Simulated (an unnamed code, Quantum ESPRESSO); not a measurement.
# 1T-SbSeI, 1 layer in an electric field, part 3 of 6

How does 1T-SbSeI, 1 layer respond to a gate-like field without added charge?

Quantum ESPRESSO 7.5; plane-wave DFT, PBEsol, GBRV ultrasoft pseudopotentials; geometry and cross-check by the unnamed code with PAW datasets.

So far. Step 3 (SCF with pw.x: no field): The run needed 12 iterations to bring the estimated error under 1e-09 Ry; the largest force on any atom, held or free, is 0.26 eV/Å. Step 4 (Electrostatic potential): The vacuum is flat to 0.1 meV/Å, so its level is well defined. Inside the slab the curve depends on the local part of the pseudopotentials; only the vacuum level has a meaning of its own.

### Step 5. Band structure: no field

The density is frozen and the levels are solved along a path.

f0.bands.in reads:

```
&control
  prefix = 'f0.bands'
  outdir = './out'
  pseudo_dir = './pseudo'
  calculation = 'bands'
  tefield = .true.
  dipfield = .true.
/
&system
  ibrav = 0
  nat = 3
  ntyp = 3
  ecutwfc = 40
  ecutrho = 200
  occupations = 'smearing'
  smearing = 'fd'
  degauss = 0.004
  edir = 3
  emaxpos = 0.97
  eopreg = 0.04
  eamp = 0.0
  nbnd = 20
/
&electrons
  conv_thr = 1e-07
  mixing_beta = 0.4
  electron_maxstep = 120
  mixing_mode = 'local-TF'
/
ATOMIC_SPECIES
  I   126.9045  i_pbesol_v1.uspp.F.UPF
  Sb  121.7600  sb_pbesol_v1.4.uspp.F.UPF
  Se  78.9710  se_pbesol_v1.uspp.F.UPF
CELL_PARAMETERS angstrom
  4.17109799147019 0.00000000000000 0.00000000000000
  -2.08554899573510 3.61227682228743 0.00000000000000
  0.00000000000000 0.00000000000000 19.99951535300000
ATOMIC_POSITIONS crystal
  I   0.666666666667 0.333333333333 0.408964072626
  Sb  0.000000000000 0.000000000000 0.514408974314
  Se  0.333333333333 0.666666666667 0.587877286860
K_POINTS crystal_b
4
  0.0000000000 0.0000000000 0.0000000000 14
  0.5000000000 0.0000000000 0.0000000000 14
  0.3333333333 0.3333333333 0.0000000000 14
  0.0000000000 0.0000000000 0.0000000000 1
```

Run with:

```bash
$ cp -r out/f0.save out/f0.bands.save
$ cp out/f0.xml out/f0.bands.xml
$ OMP_NUM_THREADS=1 mpirun -n 4 pw.x -nk 4 -in f0.bands.in > f0.bands.out
```

The program printed:

```text
[banner, memory and clock lines left out]
Program PWSCF v.7.5 starts

          URL

     Presently no symmetry can be used with electric field

     Atomic positions and unit cell read from directory:
     ./out/f0.bands.save/

     G-vector sticks info

     bravais-lattice index     =            0
     lattice parameter (alat)  =       7.8822  a.u.
     unit-cell volume          =    2033.5155 (a.u.)^3
     number of atoms/cell      =            3
     number of atomic types    =            3
     number of electrons       =        28.00
     number of Kohn-Sham states=           20
     kinetic-energy cutoff     =      40.0000  Ry
     charge density cutoff     =     200.0000  Ry
     Exchange-correlation= SLA  PW   PSX  PSC
                           (   1   4  10   8   0   0   0)

     celldm(1)=   7.882233  celldm(2)=   0.000000  celldm(3)=   0.000000
     celldm(4)=   0.000000  celldm(5)=   0.000000  celldm(6)=   0.000000

     crystal axes: (cart. coord. in units of alat)
               a(1) = (   1.000000   0.000000   0.000000 )
               a(2) = (  -0.500000   0.866025   0.000000 )
               a(3) = (   0.000000   0.000000   4.794784 )

     reciprocal axes: (cart. coord. in units 2 pi/alat)
               b(1) = (  1.000000  0.577350 -0.000000 )
               b(2) = (  0.000000  1.154701  0.000000 )
               b(3) = (  0.000000 -0.000000  0.208560 )

     PseudoPot. # 1 for I  read from file:
     ./pseudo/i_pbesol_v1.uspp.F.UPF
     Pseudo is Ultrasoft + core correction, Zval =  7.0
     Generated by new atomic code, or converted to UPF format
     Using radial grid of  893 points,  6 beta functions with:
                l(1) =   0
                l(2) =   0
                l(3) =   1
                l(4) =   1
                l(5) =   2
                l(6) =   2
     Q(r) pseudized with  8 coefficients,  rinner =    1.500   1.500   1.500
                                                       1.500   1.500

     PseudoPot. # 2 for Sb read from file:
     ./pseudo/sb_pbesol_v1.4.uspp.F.UPF
     Pseudo is Ultrasoft + core correction, Zval = 15.0
     Generated by new atomic code, or converted to UPF format
     Using radial grid of  891 points,  6 beta functions with:
                l(1) =   0
                l(2) =   0
                l(3) =   1
                l(4) =   1
                l(5) =   2
                l(6) =   2
     Q(r) pseudized with  8 coefficients,  rinner =    1.350   1.350   1.350
                                                       1.350   1.350

     PseudoPot. # 3 for Se read from file:
     ./pseudo/se_pbesol_v1.uspp.F.UPF
     Pseudo is Ultrasoft + core correction, Zval =  6.0
     Generated by new atomic code, or converted to UPF format
     Using radial grid of  877 points,  6 beta functions with:
                l(1) =   0
                l(2) =   0
                l(3) =   1
                l(4) =   1
                l(5) =   2
                l(6) =   2
     Q(r) pseudized with  8 coefficients,  rinner =    1.300   1.300   1.300
                                                       1.300   1.300

     atomic species   valence    mass     pseudopotential
     I                 7.00   126.90450     I ( 1.00)
     Sb               15.00   121.76000     Sb( 1.00)
     Se                6.00    78.97100     Se( 1.00)

     No symmetry found

   Cartesian axes

     site n.     atom                  positions (alat units)
         1        I      tau(   1) = (   0.5000000   0.2886751   1.9608945  )
         2        Sb     tau(   2) = (   0.0000000   0.0000000   2.4664801  )
         3        Se     tau(   3) = (  -0.0000000   0.5773503   2.8187448  )

     number of k points=    43  Fermi-Dirac smearing, width (Ry)=  0.0040
                       cart. coord. in units 2pi/alat
        k(    1) = (   0.0000000   0.0000000   0.0000000), wk =   0.0465116
        k(    2) = (   0.0357143   0.0206197   0.0000000), wk =   0.0465116
        k(    3) = (   0.0714286   0.0412393   0.0000000), wk =   0.0465116
        k(    4) = (   0.1071429   0.0618590   0.0000000), wk =   0.0465116
        k(    5) = (   0.1428571   0.0824786   0.0000000), wk =   0.0465116
        k(    6) = (   0.1785714   0.1030983   0.0000000), wk =   0.0465116
        k(    7) = (   0.2142857   0.1237179   0.0000000), wk =   0.0465116
        k(    8) = (   0.2500000   0.1443376   0.0000000), wk =   0.0465116
        k(    9) = (   0.2857143   0.1649572   0.0000000), wk =   0.0465116
        k(   10) = (   0.3214286   0.1855769   0.0000000), wk =   0.0465116
        k(   11) = (   0.3571429   0.2061965   0.0000000), wk =   0.0465116
        k(   12) = (   0.3928571   0.2268162   0.0000000), wk =   0.0465116
        k(   13) = (   0.4285714   0.2474358   0.0000000), wk =   0.0465116
        k(   14) = (   0.4642857   0.2680555   0.0000000), wk =   0.0465116
        k(   15) = (   0.5000000   0.2886751   0.0000000), wk =   0.0465116
        k(   16) = (   0.4880952   0.3092948   0.0000000), wk =   0.0465116
        k(   17) = (   0.4761905   0.3299144   0.0000000), wk =   0.0465116
        k(   18) = (   0.4642857   0.3505341   0.0000000), wk =   0.0465116
        k(   19) = (   0.4523810   0.3711537   0.0000000), wk =   0.0465116
        k(   20) = (   0.4404762   0.3917734   0.0000000), wk =   0.0465116
        k(   21) = (   0.4285714   0.4123930   0.0000000), wk =   0.0465116
        k(   22) = (   0.4166667   0.4330127   0.0000000), wk =   0.0465116
        k(   23) = (   0.4047619   0.4536324   0.0000000), wk =   0.0465116
        k(   24) = (   0.3928571   0.4742520   0.0000000), wk =   0.0465116
        k(   25) = (   0.3809524   0.4948717   0.0000000), wk =   0.0465116
        k(   26) = (   0.3690476   0.5154913   0.0000000), wk =   0.0465116
        k(   27) = (   0.3571429   0.5361110   0.0000000), wk =   0.0465116
        k(   28) = (   0.3452381   0.5567306   0.0000000), wk =   0.0465116
        k(   29) = (   0.3333333   0.5773503   0.0000000), wk =   0.0465116
        k(   30) = (   0.3095238   0.5361110   0.0000000), wk =   0.0465116
        k(   31) = (   0.2857143   0.4948717   0.0000000), wk =   0.0465116
        k(   32) = (   0.2619048   0.4536324   0.0000000), wk =   0.0465116
        k(   33) = (   0.2380952   0.4123930   0.0000000), wk =   0.0465116
        k(   34) = (   0.2142857   0.3711537   0.0000000), wk =   0.0465116
        k(   35) = (   0.1904762   0.3299144   0.0000000), wk =   0.0465116
        k(   36) = (   0.1666667   0.2886751   0.0000000), wk =   0.0465116
        k(   37) = (   0.1428571   0.2474358   0.0000000), wk =   0.0465116
        k(   38) = (   0.1190476   0.2061965   0.0000000), wk =   0.0465116
[...]
-31.0921 -31.0890 -31.0866 -31.0862 -31.0837 -14.4414 -13.9330 -10.7083
    -6.2634  -4.9717  -4.8430  -3.6056  -3.1338  -2.9694  -0.1403   0.9574
     1.1856   2.8304   4.5056   4.8373

          k = 0.4286 0.2474 0.0000 (  8700 PWs)   bands (ev):

   -31.0922 -31.0892 -31.0866 -31.0860 -31.0833 -14.3434 -13.9244 -10.8113
    -6.3548  -4.9997  -4.8965  -3.6436  -3.1604  -3.0275  -0.1451   0.9891
     1.1911   2.7595   4.7953   5.1129

          k = 0.4643 0.2681 0.0000 (  8684 PWs)   bands (ev):

   -31.0923 -31.0893 -31.0866 -31.0858 -31.0831 -14.2742 -13.9249 -10.8782
    -6.4112  -5.0108  -4.9289  -3.6777  -3.1768  -3.0552  -0.1517   1.0070
     1.1933   2.7134   5.1022   5.3592

          k = 0.5000 0.2887 0.0000 (  8686 PWs)   bands (ev):

   -31.0924 -31.0894 -31.0866 -31.0857 -31.0830 -14.2485 -13.9268 -10.9015
    -6.4303  -5.0134  -4.9398  -3.6913  -3.1824  -3.0630  -0.1546   1.0128
     1.1939   2.6974   5.3354   5.4841

          k = 0.4881 0.3093 0.0000 (  8690 PWs)   bands (ev):

   -31.0923 -31.0894 -31.0867 -31.0857 -31.0830 -14.2470 -13.9258 -10.9030
    -6.4272  -5.0487  -4.9240  -3.6891  -3.2073  -3.0374  -0.1353   1.0054
     1.1947   2.7126   5.3387   5.4882

          k = 0.4762 0.3299 0.0000 (  8694 PWs)   bands (ev):

   -31.0922 -31.0893 -31.0867 -31.0858 -31.0831 -14.2424 -13.9226 -10.9073
    -6.4180  -5.1220  -4.9067  -3.6829  -3.2628  -2.9804  -0.0793   0.9847
     1.1970   2.7577   5.3480   5.4991

          k = 0.4643 0.3505 0.0000 (  8702 PWs)   bands (ev):

   -31.0920 -31.0893 -31.0868 -31.0858 -31.0832 -14.2349 -13.9175 -10.9145
    -6.4029  -5.2138  -4.9016  -3.6735  -3.3343  -2.9079   0.0079   0.9546
     1.2004   2.8322   5.3616   5.5138

          k = 0.4524 0.3712 0.0000 (  8708 PWs)   bands (ev):

   -31.0918 -31.0892 -31.0868 -31.0858 -31.0833 -14.2247 -13.9107 -10.9245
    -6.3824  -5.3159  -4.9093  -3.6619  -3.4147  -2.8285   0.1186   0.9204
     1.2045   2.9346   5.3776   5.5296

          k = 0.4405 0.3918 0.0000 (  8704 PWs)   bands (ev):

   -31.0915 -31.0892 -31.0869 -31.0859 -31.0835 -14.2121 -13.9023 -10.9371
    -6.3572  -5.4212  -4.9303  -3.6491  -3.4969  -2.7502   0.2439   0.8883
     1.2095   3.0633   5.3935   5.5426

          k = 0.4286 0.4124 0.0000 (  8712 PWs)   bands (ev):

   -31.0911 -31.0891 -31.0871 -31.0859 -31.0837 -14.1975 -13.8928 -10.9520
    -6.3286  -5.5230  -4.9653  -3.6359  -3.5730  -2.6802   0.3735   0.8647
     1.2160   3.2161   5.4058   5.5413

          k = 0.4167 0.4330 0.0000 (  8712 PWs)   bands (ev):

   -31.0907 -31.0890 -31.0872 -31.0860 -31.0840 -14.1814 -13.8826 -10.9689
    -6.2985  -5.6149  -5.0149  -3.6410  -3.6194  -2.6239   0.4954   0.8562
     1.2255   3.3906   5.4076   5.5058

          k = 0.4048 0.4536 0.0000 (  8728 PWs)   bands (ev):

   -31.0903 -31.0888 -31.0873 -31.0861 -31.0842 -14.1644 -13.8722 -10.9871
    -6.2703  -5.6903  -5.0787  -3.6880  -3.6094  -2.5840   0.5958   0.8683
     1.2409   3.5839   5.3820   5.4617

          k = 0.3929 0.4743 0.0000 (  8718 PWs)   bands (ev):

   -31.0900 -31.0886 -31.0875 -31.0862 -31.0845 -14.1471 -13.8622 -11.0059
    -6.2483  -5.7423  -5.1547  -3.7190  -3.6006  -2.5607   0.6666   0.8982
     1.2663   3.7932   5.3257   5.4386

          k = 0.3810 0.4949 0.0000 (  8718 PWs)   bands (ev):

   -31.0897 -31.0884 -31.0876 -31.0863 -31.0848 -14.1305 -13.8531 -11.0244
    -6.2369  -5.7649  -5.2397  -3.7332  -3.5960  -2.5516   0.7156   0.9278
     1.3037   4.0159   5.2627   5.4208

          k = 0.3690 0.5155 0.0000 (  8722 PWs)   bands (ev):

   -31.0894 -31.0881 -31.0876 -31.0864 -31.0851 -14.1154 -13.8455 -11.0411
    -6.2371  -5.7563  -5.3294  -3.7326  -3.5976  -2.5528   0.7562   0.9410
     1.3480   4.2502   5.1958   5.3991

          k = 0.3571 0.5361 0.0000 (  8734 PWs)   bands (ev):

   -31.0892 -31.0881 -31.0874 -31.0865 -31.0853 -14.1029 -13.8399 -11.0549
    -6.2445  -5.7208  -5.4195  -3.7199  -3.6068  -2.5592   0.7956   0.9348
     1.3880   4.4936   5.1202   5.3540

          k = 0.3452 0.5567 0.0000 (  8728 PWs)   bands (ev):

   -31.0891 -31.0881 -31.0871 -31.0866 -31.0856 -14.0944 -13.8365 -11.0643
    -6.2524  -5.6661  -5.5052  -3.6994  -3.6233  -2.5658   0.8350   0.9133
     1.4146   4.7388   5.0340   5.2610

          k = 0.3333 0.5774 0.0000 (  8736 PWs)   bands (ev):

   -31.0891 -31.0881 -31.0870 -31.0866 -31.0857 -14.0912 -13.8354 -11.0677
    -6.2559  -5.6160  -5.5653  -3.6839  -3.6372  -2.5687   0.8651   0.8888
     1.4236   4.9278   4.9444   5.1783

          k = 0.3095 0.5361 0.0000 (  8716 PWs)   bands (ev):

   -31.0892 -31.0880 -31.0872 -31.0868 -31.0853 -14.1068 -13.8391 -11.0516
    -6.2389  -5.7261  -5.4166  -3.7459  -3.5821  -2.5545   0.7817   0.9508
     1.3920   4.6798   4.8055   5.4483

          k = 0.2857 0.4949 0.0000 (  8732 PWs)   bands (ev):

   -31.0894 -31.0880 -31.0875 -31.0871 -31.0847 -14.1584 -13.8489 -10.9987
    -6.1868  -5.8074  -5.2212  -3.8381  -3.5038  -2.5130   0.6684   1.0000
     1.3161   4.3829   4.6316   5.3634

          k = 0.2619 0.4536 0.0000 (  8730 PWs)   bands (ev):

   -31.0896 -31.0881 -31.0878 -31.0872 -31.0843 -14.2466 -13.8648 -10.9074
    -6.1030  -5.8312  -5.0121  -3.9143  -3.4313  -2.4530   0.5486   1.0111
     1.2243   4.1180   4.4969   5.0825

          k = 0.2381 0.4124 0.0000 (  8698 PWs)   bands (ev):

   -31.0897 -31.0883 -31.0881 -31.0871 -31.0842 -14.3639 -13.8891 -10.7818
    -5.9926  -5.7968  -4.8002  -3.9470  -3.3739  -2.3848   0.4278   0.9805
     1.1346   3.8998   4.4033   4.7891

          k = 0.2143 0.3712 0.0000 (  8690 PWs)   bands (ev):

   -31.0898 -31.0885 -31.0883 -31.0869 -31.0843 -14.4997 -13.9232 -10.6309
    -5.8610  -5.7057  -4.5949  -3.9195  -3.3344  -2.3160   0.3031   0.9240
     1.0450   3.7291   4.3365   4.5236

          k = 0.1905 0.3299 0.0000 (  8676 PWs)   bands (ev):

   -31.0899 -31.0888 -31.0881 -31.0867 -31.0847 -14.6438 -13.9662 -10.4665
    -5.7222  -5.5480  -4.4023  -3.8354  -3.3065  -2.2508   0.1689   0.8399
     0.9640   3.6045   4.1643   4.4246

          k = 0.1667 0.2887 0.0000 (  8676 PWs)   bands (ev):

   -31.0900 -31.0891 -31.0879 -31.0865 -31.0853 -14.7872 -14.0159 -10.3010
    -5.5783  -5.3199  -4.2238  -3.7243  -3.2720  -2.1903   0.0236   0.7055
     0.9053   3.5232   3.9163   4.2441

          k = 0.1429 0.2474 0.0000 (  8678 PWs)   bands (ev):

   -31.0901 -31.0894 -31.0875 -31.0865 -31.0859 -14.9229 -14.0688 -10.1459
    -5.4105  -5.0372  -4.0643  -3.6280  -3.2042  -2.1354  -0.1293   0.5379
     0.8306   3.4732   3.6832   4.0723

          k = 0.1190 0.2062 0.0000 (  8666 PWs)   bands (ev):

   -31.0902 -31.0896 -31.0873 -31.0870 -31.0860 -15.0452 -14.1212 -10.0105
    -5.2039  -4.7179  -3.9400  -3.5529  -3.1018  -2.0943  -0.2817   0.3607
     0.7003   3.4256   3.4804   4.0058

          k = 0.0952 0.1650 0.0000 (  8646 PWs)   bands (ev):

   -31.0904 -31.0897 -31.0880 -31.0867 -31.0859 -15.1502 -14.1694  -9.9002
    -4.9544  -4.3855  -3.8695  -3.4580  -2.9971  -2.0932  -0.4192   0.1950
     0.5055   3.2925   3.3792   4.0543

          k = 0.0714 0.1237 0.0000 (  8628 PWs)   bands (ev):

   -31.0905 -31.0897 -31.0887 -31.0863 -31.0859 -15.2346 -14.2104  -9.8170
    -4.6712  -4.0788  -3.8411  -3.3150  -2.9156  -2.1740  -0.5315   0.0604
     0.2808   3.1427   3.3202   3.9253

          k = 0.0476 0.0825 0.0000 (  8626 PWs)   bands (ev):

   -31.0907 -31.0897 -31.0893 -31.0860 -31.0858 -15.2964 -14.2416  -9.7600
    -4.3869  -3.8510  -3.8133  -3.1219  -2.8633  -2.3517  -0.6503  -0.0212
     0.0968   3.0236   3.2719   3.7866

          k = 0.0238 0.0412 0.0000 (  8637 PWs)   bands (ev):

   -31.0908 -31.0897 -31.0896 -31.0858 -31.0858 -15.3340 -14.2610  -9.7271
    -4.1792  -3.7474  -3.7211  -2.9249  -2.8381  -2.5680  -0.7961  -0.0387
    -0.0038   2.9444   3.2402   3.6963

          k = 0.0000 0.0000 0.0000 (  8627 PWs)   bands (ev):

   -31.0909 -31.0897 -31.0897 -31.0857 -31.0857 -15.3466 -14.2676  -9.7164
    -4.1144  -3.6830  -3.6830  -2.8352  -2.8352  -2.6771  -0.8703  -0.0339
    -0.0339   2.9162   3.2292   3.6649

     XML data file, pseudopotentials, collected wavefunctions

[key lines of the parts left out:]
Dipole field         -0.0000 Ry au,
```

Numbers from this step:

- valence top, on the run's zero: -2.093 eV
- gap by band count: 1.223 eV

Band numbers count within the set of bands kept for display. The electronic bands at the labelled points (eV, zero at the highest filled level of the SCF mesh; v1 is the highest filled band, c1 the lowest empty one):

| point | v4 | v3 | v2 | v1 | c1 | c2 | c3 | c4 |
| --- | --- | --- | --- | --- | --- | --- | --- | --- |
| Γ | -1.55 | -0.70 | -0.70 | -0.54 | 1.27 | 2.10 | 2.10 | 5.05 |
| halfway | -2.31 | -1.47 | -0.83 | -0.26 | 1.84 | 2.79 | 3.08 | 5.37 |
| M | -2.80 | -1.56 | -1.05 | -0.93 | 1.98 | 3.15 | 3.33 | 4.83 |
| halfway | -2.88 | -1.51 | -1.48 | -0.49 | 2.63 | 2.99 | 3.36 | 5.53 |
| K | -3.43 | -1.55 | -1.50 | -0.43 | 3.00 | 3.02 | 3.56 | 7.06 |
| halfway | -2.09 | -1.59 | -1.14 | -0.05 | 2.16 | 2.84 | 3.04 | 5.66 |
| Γ | -1.55 | -0.70 | -0.70 | -0.54 | 1.27 | 2.10 | 2.10 | 5.05 |

Along this path the valence top lies between K and Γ and the conduction bottom at Γ.

### Step 6. SCF with pw.x: field 0.1 V/Å

eamp is the field in Hartree atomic units (1 a.u. = 51.42 V/Å). With dipfield on, it is the field in the vacuum beside an isolated sheet. The run starts from the density of the one before.

f1.in reads:

```
&control
  prefix = 'f1'
  outdir = './out'
  pseudo_dir = './pseudo'
  calculation = 'scf'
  tprnfor = .true.
  tefield = .true.
  dipfield = .true.
/
&system
  ibrav = 0
  nat = 3
  ntyp = 3
  ecutwfc = 40
  ecutrho = 200
  occupations = 'smearing'
  smearing = 'fd'
  degauss = 0.004
  edir = 3
  emaxpos = 0.97
  eopreg = 0.04
  eamp = 0.00194469
/
&electrons
  conv_thr = 1e-09
  mixing_beta = 0.4
  electron_maxstep = 120
  mixing_mode = 'plain'
  startingpot = 'file'
/
ATOMIC_SPECIES
  I   126.9045  i_pbesol_v1.uspp.F.UPF
  Sb  121.7600  sb_pbesol_v1.4.uspp.F.UPF
  Se  78.9710  se_pbesol_v1.uspp.F.UPF
CELL_PARAMETERS angstrom
  4.17109799147019 0.00000000000000 0.00000000000000
  -2.08554899573510 3.61227682228743 0.00000000000000
  0.00000000000000 0.00000000000000 19.99951535300000
ATOMIC_POSITIONS crystal
  I   0.666666666667 0.333333333333 0.408964072626
  Sb  0.000000000000 0.000000000000 0.514408974314
  Se  0.333333333333 0.666666666667 0.587877286860
K_POINTS automatic
  6 6 1 0 0 0
```

Run with:

```bash
$ cp -r out/f0.save out/f1.save
$ OMP_NUM_THREADS=1 mpirun -n 4 pw.x -nk 2 -in f1.in > f1.out
```

The program printed:

```text
[banner, memory and clock lines left out]
Program PWSCF v.7.5 starts
[...]
number of electrons       =        28.00
     number of Kohn-Sham states=           18
     kinetic-energy cutoff     =      40.0000  Ry
     charge density cutoff     =     200.0000  Ry
[...]
number of k points=    20  Fermi-Dirac smearing, width (Ry)=  0.0040
[...]
Dense  grid:    97149 G-vectors     FFT dimensions: (  36,  36, 180)
[...]
The initial density is read from file :
[...]
negative rho (up, down):  3.510E-04 0.000E+00
[...]
Starting wfcs are   17 randomized atomic wfcs +    1 random wfcs
[...]
negative rho (up, down):  3.500E-04 0.000E+00
[...]
estimated scf accuracy    <       0.01979464 Ry
[...]
negative rho (up, down):  3.555E-04 0.000E+00
[...]
estimated scf accuracy    <       0.34707809 Ry
[...]
negative rho (up, down):  3.539E-04 0.000E+00
[...]
estimated scf accuracy    <       0.00013976 Ry
[...]
negative rho (up, down):  3.531E-04 0.000E+00
[...]
estimated scf accuracy    <       0.00003359 Ry
[...]
negative rho (up, down):  3.528E-04 0.000E+00
[...]
estimated scf accuracy    <       0.00000123 Ry
[...]
negative rho (up, down):  3.524E-04 0.000E+00
[...]
estimated scf accuracy    <       0.00000006 Ry
[...]
negative rho (up, down):  3.522E-04 0.000E+00
[...]
estimated scf accuracy    <       0.00000002 Ry
[...]
negative rho (up, down):  3.520E-04 0.000E+00
[...]
estimated scf accuracy    <          1.2E-09 Ry
[...]
negative rho (up, down):  3.518E-04 0.000E+00
[...]
Computed dipole along edir(3) :
        Dipole                0.0861 Ry au,          0.2188 Debye
        Dipole field          0.0005 Ry au,
        E field amplitude [Ha a.u.]:  1.9447E-03
        Potential amp.        0.1025 Ry
        Total length         36.2819 bohr
[...]
the Fermi energy is    -1.4385 ev
!    total energy              =    -293.08978812 Ry
     estimated scf accuracy    <          2.7E-10 Ry
     smearing contrib. (-TS)   =      -0.00000016 Ry
     internal energy E=F+TS    =    -293.08978797 Ry
[...]
one-electron contribution =    -771.54336597 Ry
     hartree contribution      =     390.74134044 Ry
     xc contribution           =    -120.71105081 Ry
     ewald contribution        =     208.42357734 Ry
     electric field correction =      -0.00028897 Ry
     convergence has been achieved in   9 iterations
     negative rho (up, down):  3.518E-04 0.000E+00
[...]
Total force =     0.013508     Total SCF correction =     0.000066
[...]
```

Read from the output:

```
free energy                          : -3987.6897 eV
Fermi energy                         : -1.438 eV
dipole along the normal              : 0.04555 e·Å
valence top, on the run's zero       : -2.124 eV
conduction bottom, on the run's zero : -0.8665 eV
gap by band count                    : 1.257 eV
```

The dipole goes from -0.0019 to 0.0456 e Å, 0.4749 e Å per V/Å.

### Step 7. Potential by pp.x

f1.pot.in reads:

```
&inputpp
  prefix = 'f1'
  outdir = './out'
  filplot = 'f1.pot.dat'
  plot_num = 11
/
```

Run with:

```bash
$ OMP_NUM_THREADS=1 mpirun -n 4 pp.x -in f1.pot.in > f1.pot.out
```

Numbers from this step:

- slope of the potential above: 0.1000 eV/Å
- upper vacuum line continued to the top atoms, over the valence top: 5.679 eV
- slope of the potential below: 0.09996 eV/Å
- lower vacuum line continued to the bottom atoms, over the valence top: 5.868 eV

The slope in the vacuum is 0.100 eV/Å for an applied 0.10 V/Å, as it should be.

(Continued in part 4 of 6.)

[Logs are printed without paths, hosts, clocks, repeated set-up lines and the standing remarks that a program may print on its own settings, such as how far it seeks lower states.]

[Hosts, paths, dates, database ids (printed as entryN), source tags and the programs' standing remarks are cut or masked in the printed files.]

[Maps of the electrostatic potential energy from the unnamed code leave out the sawtooth potential of an applied field or a dipole correction, so their vacuum need not be flat; planar profiles and work functions include it.]
